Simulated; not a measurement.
```xyz
3
Lattice="2.757 0.000 0.000 -1.379 2.388 0.000 0.000 0.000 28.600" Properties=species:S:1:pos:R:3 subject="W2N monolayer: the cell at rest" method="DFT PBEsol, scalar-relativistic, plane waves, PAW; PAW set soft_1" program="unnamed code" settings_of_one_run="cutoff 420 eV, 18×18×1 k-mesh, Methfessel-Paxton occupations, smearing width 0.2 eV, PAW set soft 1" cost="4 runs, 42 s in all on 4 threads of Arm Neoverse V1, shared host (the runs of this entry)" notes="This run has no spin polarisation although its electron count is odd. Values taken over the cell’s volume include its vacuum. The program’s warnings: xc potential rough in thin density. Spin-orbit coupling is left out, which can matter for the heavy elements here. The PAW files were made for PBE and serve the other functionals too. The starting cell was built on a prototype and not taken from a measurement." space_group_after_relaxation_within_0p01_a="P-3m1" lattice_constant_a="2.757 Å" lattice_constant_b="2.757 Å" area_per_atom="2.19 Å²"
N     0.000    0.000   10.000
W     0.000    1.592   11.438
W     1.379    0.796    8.562
```

[Logs are printed without paths, hosts, clocks, repeated set-up lines and the standing remarks that a program may print on its own settings, such as how far it seeks lower states.]

[Hosts, paths, dates, database ids (printed as entryN), source tags and the programs' standing remarks are cut or masked in the printed files.]
